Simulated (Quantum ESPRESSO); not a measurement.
# CdH2 (invented, CdI2 type): deformation potentials from strained cells

What does a small strain do to the gap and valleys of CdH2 (invented, CdI2 type)? The cell was relaxed beforehand at this level; its volume lies 16.4 % under that of the starting entry.

Main program and level: Quantum ESPRESSO 7.5; DFT PBE, scalar-relativistic, plane waves, SG15 norm-conserving pseudopotentials.

Report form: the programs' logs are mostly left out.

## Step 1: Starting point

Symmetry: P-3m1, No. 164, trigonal system. Conventional cell: a = 3.170 Å, b = 3.170 Å, c = 5.156 Å, α = 90.00°, β = 90.00°, γ = 120.00°. Nearest to Cd lie 6 H at 2.09 Å. Nearest to H lie 3 Cd at 2.09 Å. Farther neighbours are not listed.

Structure file:

```cif
data_structure
_symmetry_space_group_name_H-M 'P 1'
_symmetry_Int_Tables_number 1
_cell_length_a 3.1697
_cell_length_b 3.1697
_cell_length_c 5.1563
_cell_angle_alpha 90.000
_cell_angle_beta 90.000
_cell_angle_gamma 120.000
_cell_volume 44.86
loop_
_atom_site_label
_atom_site_type_symbol
_atom_site_fract_x
_atom_site_fract_y
_atom_site_fract_z
_atom_site_occupancy
Cd1 Cd 0.00000 0.00000 0.00000 1
H2 H 0.33333 0.66667 0.19768 1
H3 H 0.66667 0.33333 0.80232 1
```

## Step 2: Ground state

The self-consistent density of the unstrained cell, on which its band runs build.

Input file scf.in:

```
 &control
    calculation='scf',
    prefix='x',
    outdir='./tmp',
    pseudo_dir='./pseudo',
    tprnfor=.true.,
    tstress=.true.,
 /
 &system
    ibrav=0,
    nat=3,
    ntyp=2,
    ecutwfc=60.0,
    occupations='fixed',
    nbnd=13,
 /
 &electrons
    conv_thr=1.0d-12,
    mixing_beta=0.7,
    electron_maxstep=100,
 /
ATOMIC_SPECIES
 Cd    112.4140  Cd.upf
 H       1.0080  H.upf
CELL_PARAMETERS angstrom
     3.169670941    0.000000000    0.000000000
    -1.584835470    2.745015557    0.000000000
     0.000000000    0.000000000    5.156278578
ATOMIC_POSITIONS crystal
 Cd     0.000000000   0.000000000   0.000000000
 H      0.333333333   0.666666667   0.197676118
 H      0.666666667   0.333333333   0.802323882
K_POINTS automatic
 9 9 4 0 0 0
```

Run with:

```sh
> OMP_NUM_THREADS=1 mpirun -n 4 pw.x -nk 4 -in scf.in > scf.out
```

Wall time 6.6 s (4 MPI ranks of Arm Neoverse V1, shared host); peak memory 0.09 GiB; 26 s of CPU time.

A gap read on the k-mesh alone can miss the band edges.

Numbers from this step:

```
free energy                  : -4260.1464 eV
energy per atom              : -1420.0488 eV
volume per atom              : 14.95 Å³
pressure                     : -0.07233 GPa
gap on the ground-state mesh : 1.635 eV
```

At this level the gap is 1.63 eV on the k-mesh of the self-consistent run, which can miss the band edges.

## Step 3: Effective masses

Central differences along 13 directions give the curvature at each extremum. Two step lengths are used, which the caption names.

Input file bands.in:

```
 &control
  verbosity = 'high'
    calculation='bands',
    prefix='x',
    outdir='./tmp',
    pseudo_dir='./pseudo',
 /
 &system
  nbnd = 20
    ibrav=0,
    nat=3,
    ntyp=2,
    ecutwfc=60.0,
    occupations='fixed',
 /
 &electrons
  diago_full_acc = .true.
  diago_thr_init = 1.0d-9
    conv_thr=1.0d-12,
    mixing_beta=0.7,
    electron_maxstep=100,
 /
ATOMIC_SPECIES
 Cd    112.4140  Cd.upf
 H       1.0080  H.upf
CELL_PARAMETERS angstrom
     3.169670941    0.000000000    0.000000000
    -1.584835470    2.745015557    0.000000000
     0.000000000    0.000000000    5.156278578
ATOMIC_POSITIONS crystal
 Cd     0.000000000   0.000000000   0.000000000
 H      0.333333333   0.666666667   0.197676118
 H      0.666666667   0.333333333   0.802323882
K_POINTS crystal
 106
   0.333333333  0.333333333  0.000000000 1
   0.353512085  0.323243957  0.000000000 1
   0.333333333  0.350808645  0.000000000 1
   0.333333333  0.333333333  0.032825889 1
   0.347601866  0.338555979  0.000000000 1
   0.347601866  0.313842156  0.000000000 1
   0.347601866  0.326199067  0.023211409 1
   0.347601866  0.326199067 -0.023211409 1
      [... 98 more points cut here ...]
```

Run with:

```sh
> OMP_NUM_THREADS=1 mpirun -n 4 pw.x -nk 4 -in bands.in > bands.out
```

Run time: 11 s. Hardware: 4 MPI ranks; peak memory 0.09 GiB; 44 s of CPU time.

Numbers from this step:

```yaml
gap: 1.601 eV
least_direct_gap_at_the_extrema: 2.835 eV
```

Principal masses from central differences at 0.008 and 0.03 1/Å; none where several bands meet, where no mass tensor could be fitted or where the gap at the point is too small for a parabola; 0.04 and 0.08 1/Å away from Γ, extrapolated to zero step, since the plane-wave count jumps with k. Band extrema:

```
      band     point      k1      k2  k3  valleys in the zone  degeneracy  E - E_VBM (eV)  direct gap there (eV)  m1 (m_e)  m2 (m_e)  m3 (m_e)  DOS mass of one valley (m_e)  conductivity mass (m_e)  non-parabolicity (1/eV)
conduction         K  0.3333  0.3333   0                    2           1           1.601                  2.835     0.224     0.224      2.37                         0.493                    0.321                        -
   valence  Γ-K 0.71  0.2363  0.2363   0                    6           1               0                   3.29     0.353     0.651      2.18                         0.794                    0.621                        -
```

The refined gap is 1.601 eV, 33 meV under the value on the ground-state mesh, which misses an extremum.

## Step 4: Ground state of the strained cell: uniform, +1 %

Uniform scaling of the cell gives the volume potentials and the stiffness against it.

The cell differs from the one that the last finished run ended in (a 3.170 → 3.201 Å, b 3.170 → 3.201 Å, c 5.156 → 5.208 Å).

Input file relax.in:

```
 &control
    calculation='relax',
    prefix='x',
    outdir='./tmp',
    pseudo_dir='./pseudo',
    tprnfor=.true.,
    tstress=.true.,
    forc_conv_thr=1.5d-04,
    etot_conv_thr=1.0d-06,
    nstep=40,
 /
 &system
    ibrav=0,
    nat=3,
    ntyp=2,
    ecutwfc=60.0,
    occupations='fixed',
    nbnd=13,
 /
 &electrons
    conv_thr=1.0d-10,
    mixing_beta=0.7,
    electron_maxstep=100,
 /
 &ions
 /
ATOMIC_SPECIES
 Cd    112.4140  Cd.upf
 H       1.0080  H.upf
CELL_PARAMETERS angstrom
     3.201367651    0.000000000    0.000000000
    -1.600683825    2.772465712    0.000000000
     0.000000000    0.000000000    5.207841364
ATOMIC_POSITIONS crystal
 Cd     0.000000000   0.000000000   0.000000000
 H      0.333333333   0.666666667   0.197676118
 H      0.666666667   0.333333333   0.802323882
K_POINTS automatic
 9 9 4 0 0 0
```

Run with:

```sh
> OMP_NUM_THREADS=1 mpirun -n 4 pw.x -nk 4 -in relax.in > relax.out
```

Elapsed: 25 s, on 4 MPI ranks; peak memory 0.14 GiB; 98 s of CPU time.

Step by step:

```
step  energy less that of the first step (eV)  largest force (eV/Å)
   1                                   0.0000                0.0887
   2                                  -0.0003                0.0827
   3                                  -0.0006                0.0761
   4                                  -0.0011                0.0661
   5                                  -0.0016                0.0512
   6                                  -0.0021                0.0287
   7                                  -0.0024                0.0001
   8                                  -0.0024                0.0001
```

The atoms that moved most (Å):

```
atom     dx     dy      dz  length
  H2  0.000  0.000  -0.027   0.027
  H3  0.000  0.000   0.027   0.027
```

The relaxed structure:

```
Cd H
1.0
     3.20137    0.00000    0.00000
    -1.60068    2.77247    0.00000
     0.00000    0.00000    5.20784
Cd H
1 2
Cartesian
  0.0000 0.0000 0.0000
  0.0000 1.8483 1.0027
  1.6007 0.9242 4.2052
```

The relaxation ends 0.8 meV an atom lower, with a largest force of 1.3e-4 eV/Å.

## Step 5: Strained cell: uniform, +1 %

The levels at the band extrema in this cell.

Input file bands.in:

```
 &control
  verbosity = 'high'
    calculation='bands',
    prefix='x',
    outdir='./tmp',
    pseudo_dir='./pseudo',
 /
 &system
  nbnd = 17
    ibrav=0,
    nat=3,
    ntyp=2,
    ecutwfc=60.0,
    occupations='fixed',
 /
 &electrons
  diago_full_acc = .true.
  diago_thr_init = 1.0d-9
    conv_thr=1.0d-10,
    mixing_beta=0.7,
    electron_maxstep=100,
 /
 ATOMIC_SPECIES
 Cd    112.4140  Cd.upf
 H       1.0080  H.upf
CELL_PARAMETERS angstrom
     3.201367651    0.000000000    0.000000000
    -1.600683825    2.772465712    0.000000000
     0.000000000    0.000000000    5.207841364
ATOMIC_POSITIONS crystal
 Cd     0.000000000   0.000000000   0.000000000
 H      0.333333333   0.666666667   0.192534395
 H      0.666666667   0.333333333   0.807465605
K_POINTS crystal
 4
   0.333333333  0.333333333  0.000000000 1
  -0.472561171  0.236280585  0.000000000 1
  -0.236280585 -0.236280585  0.000000000 1
  -0.236280585  0.472561171  0.000000000 1
```

Run with:

```sh
> OMP_NUM_THREADS=1 mpirun -n 4 pw.x -nk 4 -in bands.in > bands.out
```

The job ended after 1 s (4 MPI ranks; peak memory 0.14 GiB).

From the highest filled level of the list; bands 1 to 11 are filled. Levels at the listed points:

```
     k1       k2  k3  band 9 (eV)  band 10 (eV)  band 11 (eV)  band 12 (eV)  band 13 (eV)  band 14 (eV)
 0.3333   0.3333   0       -7.266        -1.236        -1.236         1.534         6.762         6.762
-0.4726   0.2363   0       -7.173        -3.868             0         3.199         5.327         7.274
-0.2363  -0.2363   0       -7.173        -3.868             0         3.199         5.327         7.274
-0.2363   0.4726   0       -7.173        -3.868             0         3.199         5.327         7.274
```

## Step 6: Ground state of the strained cell: uniform, -1 %

The opposite sign, so that central differences cancel the even orders.

The cell differs from the one that the last finished run ended in (a 3.201 → 3.138 Å, b 3.201 → 3.138 Å, c 5.208 → 5.105 Å).

relax.in, as its differences from that of step 4:

```diff
@@ -30,5 +30,5 @@
 CELL_PARAMETERS angstrom
-     3.201367651    0.000000000    0.000000000
-    -1.600683825    2.772465712    0.000000000
-     0.000000000    0.000000000    5.207841364
+     3.137974232    0.000000000    0.000000000
+    -1.568987116    2.717565401    0.000000000
+     0.000000000    0.000000000    5.104715792
 ATOMIC_POSITIONS crystal
```

Run with:

```sh
> OMP_NUM_THREADS=1 mpirun -n 4 pw.x -nk 4 -in relax.in > relax.out
```

Elapsed: 23 s, on 4 MPI ranks; peak memory 0.14 GiB; 91 s of CPU time.

The steps of the relaxation:

```
step  energy less that of the first step (eV)  largest force (eV/Å)
   1                                   0.0000                0.0959
   2                                  -0.0004                0.0888
   3                                  -0.0007                0.0810
   4                                  -0.0012                0.0694
   5                                  -0.0018                0.0519
   6                                  -0.0024                0.0259
   7                                  -0.0026                0.0001
   8                                  -0.0026                0.0001
```

The atoms that moved most (Å):

```
atom     dx     dy      dz  length
  H2  0.000  0.000   0.027   0.027
  H3  0.000  0.000  -0.027   0.027
```

Final coordinates:

```xyz
3
Lattice="3.1380 0.0000 0.0000 -1.5690 2.7176 0.0000 0.0000 0.0000 5.1047" Properties=species:S:1:pos:R:3 pbc="T T T"
Cd    0.0000    0.0000    0.0000
H     0.0000    1.8117    1.0360
H     1.5690    0.9059    4.0687
```

The relaxation ends 0.9 meV an atom lower, with a largest force of 1.2e-4 eV/Å.

## Step 7: Strained cell: uniform, -1 %

bands.in, as its differences from that of step 5:

```diff
@@ -26,9 +26,9 @@
 CELL_PARAMETERS angstrom
-     3.201367651    0.000000000    0.000000000
-    -1.600683825    2.772465712    0.000000000
-     0.000000000    0.000000000    5.207841364
+     3.137974232    0.000000000    0.000000000
+    -1.568987116    2.717565401    0.000000000
+     0.000000000    0.000000000    5.104715792
 ATOMIC_POSITIONS crystal
  Cd     0.000000000   0.000000000   0.000000000
- H      0.333333333   0.666666667   0.192534395
- H      0.666666667   0.333333333   0.807465605
+ H      0.333333333   0.666666667   0.202945744
+ H      0.666666667   0.333333333   0.797054256
 K_POINTS crystal
```

Run with:

```sh
> OMP_NUM_THREADS=1 mpirun -n 4 pw.x -nk 4 -in bands.in > bands.out
```

Wall time 0.98 s (4 MPI ranks); peak memory 0.14 GiB.

From the highest filled level of the list; bands 1 to 11 are filled. Levels at the listed points:

```
     k1       k2  k3  band 9 (eV)  band 10 (eV)  band 11 (eV)  band 12 (eV)  band 13 (eV)  band 14 (eV)
 0.3333   0.3333   0       -7.335         -1.23         -1.23          1.67         6.744         6.744
-0.4726   0.2363   0       -7.239        -3.976             0         3.381         5.406         7.122
-0.2363  -0.2363   0       -7.239        -3.976             0         3.381         5.406         7.122
-0.2363   0.4726   0       -7.239        -3.976             0         3.381         5.406         7.122
```

## Step 8: Ground state of the strained cell: along x, +1 %

A stretch along x gives the potentials and stresses for that axis.

The cell differs from the one that the last finished run ended in (a 3.138 → 3.201 Å, b 3.138 → 3.178 Å, c 5.105 → 5.156 Å, γ 120.0 → 120.2°).

relax.in, as its differences from that of step 6:

```diff
@@ -30,5 +30,5 @@
 CELL_PARAMETERS angstrom
-     3.137974232    0.000000000    0.000000000
-    -1.568987116    2.717565401    0.000000000
-     0.000000000    0.000000000    5.104715792
+     3.201367651    0.000000000    0.000000000
+    -1.600683825    2.745015557    0.000000000
+     0.000000000    0.000000000    5.156278578
 ATOMIC_POSITIONS crystal
```

Run with:

```sh
> OMP_NUM_THREADS=1 mpirun -n 4 pw.x -nk 4 -in relax.in > relax.out
```

Wall time 50 s (4 MPI ranks); peak memory 0.14 GiB; 3.3 min of CPU time.

Relaxation path:

```
step  energy less that of the first step (eV)  largest force (eV/Å)
   1                                   0.0000                0.0296
   2                                   0.0000                0.0275
   3                                  -0.0001                0.0253
   4                                  -0.0001                0.0220
   5                                  -0.0002                0.0170
   6                                  -0.0002                0.0095
   7                                  -0.0003                0.0015
   8                                  -0.0003                0.0014
```

Final coordinates:

```xyz
3
Lattice="3.2014 0.0000 0.0000 -1.6007 2.7450 0.0000 0.0000 0.0000 5.1563" Properties=species:S:1:pos:R:3 pbc="T T T"
Cd    0.0000    0.0000    0.0000
H     0.0000    1.8272    1.0108
H     1.6007    0.9178    4.1455
```

From the first step to the last the energy fell by 0.000 eV, and the largest move was 0.009 Å (H3 and 1 other atom alike).

## Step 9: Strained cell: along x, +1 %

bands.in, as its differences from that of step 7:

```diff
@@ -26,9 +26,9 @@
 CELL_PARAMETERS angstrom
-     3.137974232    0.000000000    0.000000000
-    -1.568987116    2.717565401    0.000000000
-     0.000000000    0.000000000    5.104715792
+     3.201367651    0.000000000    0.000000000
+    -1.600683825    2.745015557    0.000000000
+     0.000000000    0.000000000    5.156278578
 ATOMIC_POSITIONS crystal
  Cd     0.000000000   0.000000000   0.000000000
- H      0.333333333   0.666666667   0.202945744
- H      0.666666667   0.333333333   0.797054256
+ H      0.332828183   0.665656367   0.196035791
+ H      0.667171817   0.334343633   0.803964209
 K_POINTS crystal
```

Run with:

```sh
> OMP_NUM_THREADS=1 mpirun -n 4 pw.x -nk 4 -in bands.in > bands.out
```

Elapsed: 1 s, on 4 MPI ranks; peak memory 0.14 GiB; 3.8 s of CPU time.

From the highest filled level of the list; bands 1 to 11 are filled. Levels at the listed points:

```
     k1       k2  k3  band 9 (eV)  band 10 (eV)  band 11 (eV)  band 12 (eV)  band 13 (eV)  band 14 (eV)
 0.3333   0.3333   0       -7.303        -1.264        -1.253         1.544         6.741          6.76
-0.4726   0.2363   0       -7.216        -3.937       -0.0511         3.243         5.325         7.213
-0.2363  -0.2363   0       -7.205         -3.91             0         3.209         5.345         7.232
-0.2363   0.4726   0       -7.205         -3.91             0         3.209         5.345         7.232
```

## Step 10: Ground state of the strained cell: along x, -1 %

The same strain reversed: the difference of the two runs gives the linear term.

The cell differs from the one that the last finished run ended in (a 3.201 → 3.138 Å, b 3.178 → 3.162 Å, γ 120.2 → 119.8°).

relax.in, as its differences from that of step 8:

```diff
@@ -30,4 +30,4 @@
 CELL_PARAMETERS angstrom
-     3.201367651    0.000000000    0.000000000
-    -1.600683825    2.745015557    0.000000000
+     3.137974232    0.000000000    0.000000000
+    -1.568987116    2.745015557    0.000000000
      0.000000000    0.000000000    5.156278578
```

Run with:

```sh
> OMP_NUM_THREADS=1 mpirun -n 4 pw.x -nk 4 -in relax.in > relax.out
```

Wall time 50 s (4 MPI ranks); peak memory 0.14 GiB.

Step by step:

```
step  energy less that of the first step (eV)  largest force (eV/Å)
   1                                   0.0000                0.0301
   2                                   0.0000                0.0279
   3                                  -0.0001                0.0256
   4                                  -0.0001                0.0221
   5                                  -0.0002                0.0169
   6                                  -0.0002                0.0091
   7                                  -0.0003                0.0018
   8                                  -0.0003                0.0017
```

Final coordinates:

```
Cd H
1.0
     3.13797    0.00000    0.00000
    -1.56899    2.74502    0.00000
     0.00000    0.00000    5.15628
Cd H
1 2
Direct
  0.00000 0.00000 0.00000
  0.33374 0.66749 0.19933
  0.66626 0.33251 0.80067
```

First to last step the energy falls by 0.000 eV; the largest move, 0.009 Å, is that of H3 and 1 other atom alike.

## Step 11: Strained cell: along x, -1 %

bands.in, as its differences from that of step 9:

```diff
@@ -26,4 +26,4 @@
 CELL_PARAMETERS angstrom
-     3.201367651    0.000000000    0.000000000
-    -1.600683825    2.745015557    0.000000000
+     3.137974232    0.000000000    0.000000000
+    -1.568987116    2.745015557    0.000000000
      0.000000000    0.000000000    5.156278578
@@ -31,4 +31,4 @@
  Cd     0.000000000   0.000000000   0.000000000
- H      0.332828183   0.665656367   0.196035791
- H      0.667171817   0.334343633   0.803964209
+ H      0.333743628   0.667487256   0.199329102
+ H      0.666256372   0.332512744   0.800670898
 K_POINTS crystal
```

Run with:

```sh
> OMP_NUM_THREADS=1 mpirun -n 4 pw.x -nk 4 -in bands.in > bands.out
```

It took 1 s on 4 MPI ranks; peak memory 0.14 GiB.

From the highest filled level of the list; bands 1 to 11 are filled. Levels at the listed points:

```
     k1       k2  k3  band 9 (eV)  band 10 (eV)  band 11 (eV)  band 12 (eV)  band 13 (eV)  band 14 (eV)
 0.3333   0.3333   0       -7.346        -1.265        -1.254         1.614         6.693         6.709
-0.4726   0.2363   0       -7.243        -3.955             0         3.291         5.358         7.135
-0.2363  -0.2363   0       -7.254        -3.984       -0.0521          3.32         5.338         7.119
-0.2363   0.4726   0       -7.254        -3.984       -0.0521          3.32         5.338         7.119
```

## Step 12: Ground state of the strained cell: along z, +1 %

A stretch along z gives the potentials and stresses for that axis.

The cell differs from the one that the last finished run ended in (a 3.138 → 3.170 Å, b 3.162 → 3.170 Å, c 5.156 → 5.208 Å, γ 119.8 → 120.0°).

relax.in, as its differences from that of step 10:

```diff
@@ -30,5 +30,5 @@
 CELL_PARAMETERS angstrom
-     3.137974232    0.000000000    0.000000000
-    -1.568987116    2.745015557    0.000000000
-     0.000000000    0.000000000    5.156278578
+     3.169670941    0.000000000    0.000000000
+    -1.584835470    2.745015557    0.000000000
+     0.000000000    0.000000000    5.207841364
 ATOMIC_POSITIONS crystal
```

Run with:

```sh
> OMP_NUM_THREADS=1 mpirun -n 4 pw.x -nk 4 -in relax.in > relax.out
```

Elapsed: 23 s, on 4 MPI ranks; peak memory 0.14 GiB.

## Step 13: Strained cell: along z, +1 %

bands.in, as its differences from that of step 11:

```diff
@@ -26,9 +26,9 @@
 CELL_PARAMETERS angstrom
-     3.137974232    0.000000000    0.000000000
-    -1.568987116    2.745015557    0.000000000
-     0.000000000    0.000000000    5.156278578
+     3.169670941    0.000000000    0.000000000
+    -1.584835470    2.745015557    0.000000000
+     0.000000000    0.000000000    5.207841364
 ATOMIC_POSITIONS crystal
  Cd     0.000000000   0.000000000   0.000000000
- H      0.333743628   0.667487256   0.199329102
- H      0.666256372   0.332512744   0.800670898
+ H      0.333333333   0.666666667   0.195716690
+ H      0.666666667   0.333333333   0.804283310
 K_POINTS crystal
```

Run with:

```sh
> OMP_NUM_THREADS=1 mpirun -n 4 pw.x -nk 4 -in bands.in > bands.out
```

Elapsed: 1 s, on 4 MPI ranks; peak memory 0.14 GiB; 3.8 s of CPU time.

From the highest filled level of the list; bands 1 to 11 are filled. Levels at the listed points:

```
     k1       k2  k3  band 9 (eV)  band 10 (eV)  band 11 (eV)  band 12 (eV)  band 13 (eV)  band 14 (eV)
 0.3333   0.3333   0        -7.29         -1.22         -1.22          1.62         6.731         6.731
-0.4726   0.2363   0       -7.195        -3.906             0         3.306         5.351         7.194
-0.2363  -0.2363   0       -7.195        -3.906             0         3.306         5.351         7.194
-0.2363   0.4726   0       -7.195        -3.906             0         3.306         5.351         7.194
```

[end of part 1 of 2]

[Launcher and loader lines and one remark on files are left out of these logs.]

[Logs are printed without paths, hosts, clocks, repeated set-up lines and the standing remarks that a program may print on its own settings, such as how far it seeks lower states.]

[Hosts, paths, dates, database ids (printed as entryN), source tags and the programs' standing remarks are cut or masked in the printed files.]
